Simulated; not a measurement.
## Scatterers in a linear Cu chain

Which defect blocks the current most, and in which spin?

Calculated with an electronic-structure code; DFT PBEsol, plane waves, PAW; relaxation of a chain's period, in the first sound run; inputs show where later runs differ.

Most raw output is cut from this account.

### Step 1. The structure

The cell holds 1 atom: 1 Cu. Cell: a = 7.500 Å, b = 7.500 Å, c = 2.455 Å, α = 90.0°, β = 90.0°, γ = 90.0°. Vacuum lies along a and b. The structure's axis is c.

Coordinates:

```cif
data_structure
_symmetry_space_group_name_H-M 'P 1'
_symmetry_Int_Tables_number 1
_cell_length_a 7.5000
_cell_length_b 7.5000
_cell_length_c 2.4552
_cell_angle_alpha 90.000
_cell_angle_beta 90.000
_cell_angle_gamma 90.000
_cell_volume 138.10
loop_
_atom_site_label
_atom_site_type_symbol
_atom_site_fract_x
_atom_site_fract_y
_atom_site_fract_z
_atom_site_occupancy
Cu1 Cu 0.50000 0.50000 0.00000 1
```

### Step 2. The relaxed wire

Band widths follow the bond lengths, so the chain is relaxed first. The atoms and the third cell vector are free; the box across stays fixed as vacuum. Moments are seeded so that a magnetic state can form if it lies lower. A Fermi-Dirac smearing is set since the result may be a metal. The pressure printed is a third of the stress's trace over the whole box, vacuum included; only the stress along the axis is relaxed.

input.yaml

```yaml
crystal:
  lattice:
    - [7.5, 0.0, 0.0]
    - [0.0, 7.5, 0.0]
    - [0.0, 0.0, 2.4552]
  atoms:
    - { symbol: Cu, position: [0.5, 0.5, 0.0], spin: 0.5 }
magnetization:
  spin_polarized: true
kpoints:
  mp_grid: { grid: [1, 1, 33] }
scf:
  occupations: { method: fermi_dirac, width: 0.05 }
hamiltonian:
  xc: pbesol
relax:
  cell: { fix: [a, b, alpha, beta, gamma] }
  max_steps: 60
```

Run with:

```sh
$ dft run input.yaml --threads 4 --pin off --max-ram 8192MiB --backend cpu --events-out ev --progress --plain --runs-dir out
```

The job ended after 8.1 s (4 threads of Intel Xeon Platinum 8375C at 2.90GHz (Ice Lake), shared host; peak memory 0.48 GiB).

Relaxation path:

```csv
step,energy less that of the first step (eV),largest force component (eV/Å),pressure (GPa),volume (Å³)
1,0.0000,0.0000,-0.84,138.10
2,-0.0512,0.0000,-0.65,134.15
3,-0.0950,0.0000,-0.10,127.34
4,-0.0951,0.0000,-0.05,126.86
5*,-0.0942,0.0000,-0.05,126.86
```

Relaxation steps marked * repeat the geometry before them on a plane-wave basis chosen anew for their cell, so energy and pressure can jump there.

| cell as run | before | after | change |
| --- | --- | --- | --- |
| c (Å) | 2.455 | 2.255 | -8.1 % |

Final coordinates:

```
Cu
1.0
     7.50000    0.00000    0.00000
     0.00000    7.50000    0.00000
     0.00000    0.00000    2.25529
Cu
1
Direct
  0.50000 0.50000 0.00000
```

This step gave:

```yaml
energy_at_zero_smearing: -6586.3822 eV
cell_length_along_the_wire: 2.255 Å
```

The cell's length comes to 2.255 Å with no moment.

### Step 3. The wire at its relaxed period

This step: DFT PBEsol, plane waves, PAW; channels and complex bands of a perfect chain.

At the relaxed period the Bloch states of the perfect chain are found at each energy: those that move forward count the open channels, and those that decay describe how a disturbance dies away inside the wire itself. An energy step of 0.035 eV is under the 0.039 eV that the program asks for its thermal average at 300 K.

input.yaml, the sections that differ from step 2:

```yaml
crystal:
  lattice:
    - [7.5, 0.0, 0.0]
    - [0.0, 7.5, 0.0]
    - [0.0, 0.0, 2.2552922333]
  atoms:
    - { symbol: Cu, position: [0.5, 0.5, 0.0] }
kpoints:
  mp_grid: { grid: [1, 1, 36] }
output:
  transmission:
    e_range: [-2, 2]
    de: 0.035
    kmesh: [1, 1]
    reduced_basis: true
    leads: [[0, 0]]
# scf, hamiltonian: as in step 2
# magnetization: removed
# relax: removed
```

Elapsed: 7.1 s, on 4 threads; peak memory 0.49 GiB.

This step gave:

| Quantity | Value |
| --- | --- |
| energy at zero smearing | -6586.3837 eV |
| channels at the energy nearest the Fermi level, one spin | 1 |
| conductance of the lead as this run defines it | 1.110 G₀ |
| band gap | 0 eV |

Table of open channels of the lead, one spin by energy, zero at the Fermi level:

energy (eV), open channels of the lead, one spin and a bar from the least value:
```
    -2.00       1.00 
    -1.90       1.00 
    -1.79       3.00 ############
    -1.69       3.00 ############
    -1.58       3.00 ############
    -1.48       3.00 ############
    -1.37       3.00 ############
    -1.23       3.00 ############
    -1.12       4.00 ##################
    -1.02       4.00 ##################
    -0.92       6.00 ##############################
    -0.81       6.00 ##############################
    -0.70       6.00 ##############################
    -0.60       6.00 ##############################
    -0.49       4.00 ##################
    -0.39       4.00 ##################
    -0.28       4.00 ##################
    -0.18       4.00 ##################
    -0.07       3.00 ############
    -0.01       1.00 
     0.07       1.00 
     0.17       1.00 
     0.28       1.00 
     0.38       1.00 
     0.48       1.00 
     0.59       1.00 
     0.69       1.00 
     0.80       1.00 
     0.91       1.00 
     1.01       1.00 
     1.11       1.00 
     1.22       1.00 
     1.36       1.00 
     1.47       1.00 
     1.57       1.00 
     1.68       1.00 
     1.78       1.00 
     1.89       1.00 
     1.99       1.00
```

The slowest values at each energy, most degenerate partners merged, listed up to 1.5 1/Å. Table of Im kz of the slowest decaying states by energy, zero at the Fermi level:

```csv
energy (eV),decay 1 (Å⁻¹),decay 2 (Å⁻¹),decay 3 (Å⁻¹),decay 4 (Å⁻¹)
-2.000,0.270,0.649,1.10,1.11
-1.790,0.567,1.02,1.03,1.35
-1.615,0.485,0.939,0.946,1.33
-1.405,0.357,0.817,0.824,1.32
-1.195,0.127,0.643,0.649,1.30
-0.985,0.308,0.316,1.28,1.28
-0.810,1.26,1.27,1.42,-
-0.600,1.24,1.25,1.39,-
-0.390,0.473,0.474,1.21,1.23
-0.215,0.692,0.692,1.19,1.22
-0.005,0.134,0.237,0.856,0.856
0.205,0.254,0.380,0.975,0.975
0.415,0.319,0.478,1.07,1.07
0.590,0.355,0.544,1.09,1.13
0.800,0.384,0.610,1.06,1.15
1.010,0.401,0.667,1.04,1.14
1.185,0.409,0.708,1.01,1.13
1.395,0.410,0.753,0.983,1.11
1.605,0.405,0.792,0.953,1.10
1.815,0.392,0.828,0.921,1.09
```

By hand: the program gives 1.5287 × 10^14 S/m² over the cell's cross-section of 56.25 Å² = 5.625 × 10^-19 m², so one cell conducts 8.599 × 10^-5 S. Divided by G0 = 2e²/h = 7.748 × 10^-5 S this is 1.11 G0, a resistance of 11.6 kΩ.

At the computed energy nearest the Fermi level there are 1 channel a spin, and the thermal average gives 1.11 G₀.

### Step 4. Relaxation of the scattering region, 13 atoms, spin collinear

This step: DFT PBEsol, plane waves, PAW; relaxation of a junction in a chain, ends held.

System of this step: linear Cu chain, two Cu replaced by Cr, 2 periods apart. The cell holds 13 atoms: 11 Cu and 2 Cr. Cell: a = 7.500 Å, b = 7.500 Å, c = 29.571 Å, α = 90.0°, β = 90.0°, γ = 90.0°. Regions: held atoms, 8 atoms (8 Cu); free atoms, 5 atoms (3 Cu and 2 Cr). Vacuum lies along a and b. The structure's axis is c.

5 atoms at the defect are free to relax, while 8 stay where the perfect chain has them, so that the ends still repeat as a lead.

input.yaml

```yaml
crystal:
  lattice:
    - [7.5, 0.0, 0.0]
    - [0.0, 7.5, 0.0]
    - [0.0, 0.0, 29.5707990335]
  atoms:
    - { symbol: Cu, position: [0.5, 0.5, 0.0] }
    - { symbol: Cu, position: [0.5, 0.5, 0.076267545] }
    - { symbol: Cu, position: [0.5, 0.5, 0.152535089] }
    - { symbol: Cu, position: [0.5, 0.5, 0.228802634] }
    - { symbol: Cu, position: [0.5, 0.5, 0.305070178] }
    - { symbol: Cr, position: [0.5, 0.5, 0.383468203], spin: 5.0 }
    - { symbol: Cu, position: [0.5, 0.5, 0.461866228] }
    - { symbol: Cr, position: [0.5, 0.5, 0.540264252], spin: 5.0 }
    - { symbol: Cu, position: [0.5, 0.5, 0.618662277] }
    - { symbol: Cu, position: [0.5, 0.5, 0.694929822] }
    - { symbol: Cu, position: [0.5, 0.5, 0.771197366] }
    - { symbol: Cu, position: [0.5, 0.5, 0.847464911] }
    - { symbol: Cu, position: [0.5, 0.5, 0.923732455] }
magnetization:
  spin_polarized: true
kpoints:
  mp_grid: { grid: [1, 1, 3] }
scf:
  occupations: { method: fermi_dirac, width: 0.05 }
hamiltonian:
  xc: pbesol
relax:
  constraints: [{ sites: [0, 1, 2, 3, 9, 10, 11, 12] }]
  f_tol: 0.03
  max_steps: 40
```

Run time: 66 s. Hardware: 4 threads; peak memory 3.9 GiB.

Relaxation path:

```
step  energy less that of the first step (eV)  largest force component (eV/Å)
   1                                   0.0000                          0.2119
   2                                  -0.0076                          0.1279
   3                                  -0.0110                          0.0044
   4                                  -0.0110                          0.0043
```

Forces are held to the 16 operations that the run works with; a distortion that breaks them can't arise in this run.

The atoms that moved most (Å):

```
atom     dx     dy      dz  length
 Cu9  0.000  0.000   0.031   0.031
 Cu5  0.000  0.000  -0.031   0.031
 Cr8  0.000  0.000   0.028   0.028
 Cr6  0.000  0.000  -0.028   0.028
```

The relaxed structure:

```cif
data_structure
_symmetry_space_group_name_H-M 'P 1'
_symmetry_Int_Tables_number 1
_cell_length_a 7.5000
_cell_length_b 7.5000
_cell_length_c 29.5708
_cell_angle_alpha 90.000
_cell_angle_beta 90.000
_cell_angle_gamma 90.000
_cell_volume 1663.36
loop_
_atom_site_label
_atom_site_type_symbol
_atom_site_fract_x
_atom_site_fract_y
_atom_site_fract_z
_atom_site_occupancy
Cu1 Cu 0.50000 0.50000 0.00000 1
Cu2 Cu 0.50000 0.50000 0.07627 1
Cu3 Cu 0.50000 0.50000 0.15254 1
Cu4 Cu 0.50000 0.50000 0.22880 1
Cu5 Cu 0.50000 0.50000 0.30401 1
Cr6 Cr 0.50000 0.50000 0.38252 1
Cu7 Cu 0.50000 0.50000 0.46187 1
Cr8 Cr 0.50000 0.50000 0.54121 1
Cu9 Cu 0.50000 0.50000 0.61972 1
Cu10 Cu 0.50000 0.50000 0.69493 1
Cu11 Cu 0.50000 0.50000 0.77120 1
Cu12 Cu 0.50000 0.50000 0.84746 1
Cu13 Cu 0.50000 0.50000 0.92373 1
```

Numbers from this step:

```yaml
energy_at_zero_smearing: -79141.4394 eV
total_moment: 9.170 μB
absolute_moment: 10.62 μB
```

Site moment by atom:

```
atom  site moment (μB)
 Cu1             -0.06
 Cu2             -0.05
 Cu3             -0.07
 Cu4             -0.05
 Cu5             -0.03
 Cr6              3.64
 Cu7             -0.01
 Cr8              3.64
 Cu9             -0.03
Cu10             -0.05
Cu11             -0.07
Cu12             -0.05
Cu13             -0.06
```

The largest force component on a free atom ends at 0.004 eV/Å, under the limit of 0.03. The first Cr ends nearest to Cu at 2.32 Å and Cu at 2.35 Å; its sphere holds +3.64 μB.

### Step 5. Transmission between the leads, 13 atoms, spin collinear

This step: DFT PBEsol, plane waves, PAW; transmission of a junction in a chain.

The cell is now read as a scatterer between two semi-infinite leads, named by two sites one period apart. The scattering states in its self-consistent potential are matched to the leads' states at each energy. One point across is taken, as for a wire in vacuum.

input.yaml

```yaml
crystal:
  lattice:
    - [7.5, 0.0, 0.0]
    - [0.0, 7.5, 0.0]
    - [0.0, 0.0, 29.5707990335]
  atoms:
    - { symbol: Cu, position: [0.5, 0.5, 2.0e-10] }
    - { symbol: Cu, position: [0.5, 0.5, 0.0762675447] }
    - { symbol: Cu, position: [0.5, 0.5, 0.1525350892] }
    - { symbol: Cu, position: [0.5, 0.5, 0.2288026337] }
    - { symbol: Cu, position: [0.5, 0.5, 0.3040115239] }
    - { symbol: Cr, position: [0.5, 0.5, 0.3825211794], spin: 3.64 }
    - { symbol: Cu, position: [0.5, 0.5, 0.4618662277] }
    - { symbol: Cr, position: [0.5, 0.5, 0.541211276], spin: 3.64 }
    - { symbol: Cu, position: [0.5, 0.5, 0.6197209315] }
    - { symbol: Cu, position: [0.5, 0.5, 0.6949298217] }
    - { symbol: Cu, position: [0.5, 0.5, 0.7711973662] }
    - { symbol: Cu, position: [0.5, 0.5, 0.8474649107] }
    - { symbol: Cu, position: [0.5, 0.5, 0.9237324552] }
magnetization:
  spin_polarized: true
kpoints:
  mp_grid: { grid: [1, 1, 5] }
scf:
  occupations: { method: fermi_dirac, width: 0.05 }
hamiltonian:
  xc: pbesol
output:
  transmission:
    e_range: [-2, 2]
    de: 0.035
    kmesh: [1, 1]
    reduced_basis: true
    leads: [[12, 0]]
  dos: { projected: true, e_range: [-4, 3] }
  write_potential: true
  write_density: true
  volumetric_format: npy
  elf: true
```

The job ended after 1.8 min (4 threads; peak memory 4.6 GiB; 6.6 min of CPU time).

This step gave:

```yaml
energy_at_zero_smearing: -79141.4450 eV
total_moment: 9.166 μB
absolute_moment: 10.60 μB
transmission_at_the_energy_nearest_the_fermi_level_spin_up: 0.9530
transmission_at_the_energy_nearest_the_fermi_level_spin_down: 0.3456
channels_at_the_energy_nearest_the_fermi_level_spin_up: 1
channels_at_the_energy_nearest_the_fermi_level_spin_down: 1
step_of_the_lead_s_hamiltonian: 29.8 meV
conductance_of_the_junction: 0.7016 G₀
```

The transmission by energy, zero at the Fermi level:

```csv
energy (eV),spin up,spin down
-2.000,0.420,0.0500
-1.790,0.136,0.0237
-1.755,1.02,0.0198
-1.615,0.659,0.00553
-1.440,1.08,0.0843
-1.405,0.115,0.476
-1.195,0.774,0.417
-1.160,1.15,0.998
-0.985,1.03,0.458
-0.810,1.19,0.286
-0.600,2.04,0.280
-0.425,3.04,0.315
-0.390,2.97,0.320
-0.215,2.37,0.334
-0.005,0.953,0.346
0.205,0.941,0.405
0.415,0.949,0.485
0.590,0.967,0.560
0.800,0.989,0.651
1.010,0.999,0.736
1.185,0.999,0.800
1.395,0.992,0.867
1.605,0.983,0.922
1.815,0.974,0.963
```

The open channels of the lead by energy, zero at the Fermi level:

```
energy (eV)  spin up  spin down
     -2.000        1          1
     -1.895        1          1
     -1.790        3          3
     -1.685        3          3
     -1.615        3          3
     -1.510        3          3
     -1.405        3          3
     -1.300        3          3
     -1.195        3          3
     -1.090        4          4
     -0.985        4          4
     -0.915        4          6
     -0.810        6          6
     -0.705        6          6
     -0.600        6          6
     -0.495        6          4
     -0.390        4          4
     -0.285        4          4
     -0.215        4          4
     -0.110        4          3
     -0.005        1          1
      0.100        1          1
      0.205        1          1
      0.310        1          1
      0.415        1          1
      0.485        1          1
      0.590        1          1
      0.695        1          1
      0.800        1          1
      0.905        1          1
      1.010        1          1
      1.115        1          1
      1.185        1          1
      1.290        1          1
      1.395        1          1
      1.500        1          1
      1.605        1          1
      1.710        1          1
      1.815        1          1
      1.885        1          1
```

Projected DOS an atom over height of the atomic layer and energy from the Fermi level. Layers: Cu Cu Cu Cu Cu Cr Cu Cr Cu Cu Cu Cu Cu (hydrogen named only where alone); broadened by a Gaussian of 0.15 eV, since few k-points sample the long cell.

Ten even steps from '0' (0.1 states/eV) to '9' (11.3 states/eV), each cell a mean:
```
0000000000000
0000000000000
0000000000000
0000000000000
0000000000000
0000010100000
3321030301233
5562150512655
8796130316978
7859210129587
3425701075243
2123905093212
2221309031222
2211305031122
0012405042100
0000104010000
0000002000000
0000001000000
0000000000000
0000000000000
0000000000000
0000000000000
```
Columns: height of the atomic layer (Å) from 5.9e-9 to 27.3; rows upwards: energy from the Fermi level (eV) from -3.98 to 1.47.

Spin density in the ca plane at fractional y = 0.500, with atoms of Cu and Cr within 0.2 Å of it.

Ten even steps from '0' (-0.2 e/Å³) to '9' (4.9 e/Å³), each cell a mean:
```
00000000000000000000000000000000000000000000
00000000000000000000000000000000000000000000
00000000000000000000000000000000000000000000
00000000000000000000000000000000000000000000
00000000000000000000000000000000000000000000
00000000000000000000000000000000000000000000
00000000000000000000000000000000000000000000
00000000000000000000000001100000000000110000
00000000000000000000000014310000000001431000
00000000000000000000000039820000000013972000
00000000000000000000000026620000000002751000
00000000000000000000000012200000000001210000
00000000000000000000000000000000000000000000
00000000000000000000000000000000000000000000
00000000000000000000000000000000000000000000
00000000000000000000000000000000000000000000
00000000000000000000000000000000000000000000
00000000000000000000000000000000000000000000
00000000000000000000000000000000000000000000
00000000000000000000000000000000000000000000
```
Columns run along c (16.0 Å, from fractional 0.07 to 0.61 of the cell), rows up along a (7.5 Å). Atoms in or near the plane, at fractional coordinates: Cu at (0.08, 0.50), Cu at (0.15, 0.50), Cu at (0.23, 0.50), Cu at (0.30, 0.50), Cr at (0.38, 0.50), Cu at (0.46, 0.50), Cr at (0.54, 0.50).

ELF in the ca plane at fractional y = 0.500, with atoms of Cu and Cr within 0.2 Å of it. It is the smooth field of the valence electrons, not physical close to the nuclei.

Values, 11 rows by 16 columns, each cell a mean:
```
0.01 0.01 0.01 0.01 0.01 0.01 0.01 0.02 0.02 0.03 0.01 0.02 0.01 0.02 0.03 0.01
0.05 0.04 0.06 0.05 0.05 0.04 0.05 0.08 0.08 0.09 0.07 0.09 0.08 0.08 0.09 0.07
0.14 0.13 0.16 0.16 0.14 0.13 0.17 0.22 0.21 0.21 0.21 0.24 0.23 0.21 0.21 0.22
0.18 0.22 0.19 0.24 0.19 0.21 0.23 0.26 0.28 0.23 0.30 0.25 0.30 0.24 0.23 0.31
0.30 0.20 0.30 0.21 0.27 0.23 0.24 0.28 0.27 0.57 0.25 0.29 0.25 0.36 0.47 0.24
0.60 0.19 0.61 0.22 0.49 0.34 0.35 0.48 0.35 0.85 0.27 0.55 0.29 0.54 0.71 0.22
0.22 0.21 0.22 0.22 0.21 0.21 0.21 0.23 0.26 0.41 0.25 0.23 0.26 0.29 0.34 0.26
0.18 0.20 0.20 0.23 0.19 0.20 0.23 0.27 0.28 0.23 0.29 0.27 0.30 0.25 0.24 0.31
0.11 0.10 0.13 0.12 0.11 0.10 0.13 0.18 0.17 0.18 0.17 0.20 0.18 0.17 0.18 0.18
0.03 0.02 0.04 0.03 0.03 0.02 0.03 0.05 0.05 0.07 0.05 0.06 0.05 0.05 0.06 0.05
0.01 0.00 0.01 0.01 0.01 0.00 0.01 0.01 0.01 0.02 0.01 0.01 0.01 0.01 0.02 0.01
```
Columns run along c (16.0 Å, from fractional 0.07 to 0.61 of the cell), rows up along a (7.5 Å). Atoms in or near the plane, at fractional coordinates: Cu at (0.08, 0.50), Cu at (0.15, 0.50), Cu at (0.23, 0.50), Cu at (0.30, 0.50), Cr at (0.38, 0.50), Cu at (0.46, 0.50), Cr at (0.54, 0.50).

Electrostatic potential energy in the ca plane at fractional y = 0.500, with atoms of Cu and Cr within 0.2 Å of it. With pseudopotentials it is smooth inside the atoms' cores, unlike the true potential.

Ten even steps from '0' (-52 eV) to '9' (2 eV), each cell a mean:
```
99999999999999999999999999999999999999999999
99999999999999999999999999999999999999999999
99999999999999999999999999999999999999999999
99999999999999999999999999999999999999999999
99999999999999999999999999999999999999999999
99999999999999999999999999999999999999999999
99999999999999999999999988899999999998889999
66899866799876789876789875578987678987557898
01488510378610268620268732247851026863224785
00167200058300048400038522126730004752213672
00278300168400058500048621137740005862113773
33688743589743589743478853368874358875336887
88999988999988899988899987789998889998778999
99999999999999999999999999999999999999999999
99999999999999999999999999999999999999999999
99999999999999999999999999999999999999999999
99999999999999999999999999999999999999999999
99999999999999999999999999999999999999999999
99999999999999999999999999999999999999999999
99999999999999999999999999999999999999999999
```
Columns run along c (16.0 Å, from fractional 0.07 to 0.61 of the cell; values clipped at the 3rd and 97th percentile), rows up along a (7.5 Å). Atoms in or near the plane, at fractional coordinates: Cu at (0.08, 0.50), Cu at (0.15, 0.50), Cu at (0.23, 0.50), Cu at (0.30, 0.50), Cr at (0.38, 0.50), Cu at (0.46, 0.50), Cr at (0.54, 0.50).

By hand: the program gives 9.6637 × 10^13 S/m² over the cell's cross-section of 56.25 Å² = 5.625 × 10^-19 m², so one cell conducts 5.436 × 10^-5 S. Divided by G0 = 2e²/h = 7.748 × 10^-5 S this is 0.702 G0, a resistance of 18.4 kΩ.

The conductance is 0.702 G₀, with 1 spin-up and 1 spin-down channels open in the lead. The lead's Hamiltonian steps by 29.8 meV, which the program calls too much for a lead. The largest term of the program's error estimate is 18 %.

(Continued in part 2 of 3.)

[Logs are printed without paths, hosts, clocks, repeated set-up lines and the standing remarks that a program may print on its own settings, such as how far it seeks lower states.]

[Hosts, paths, dates, database ids (printed as entryN), source tags and the programs' standing remarks are cut or masked in the printed files.]
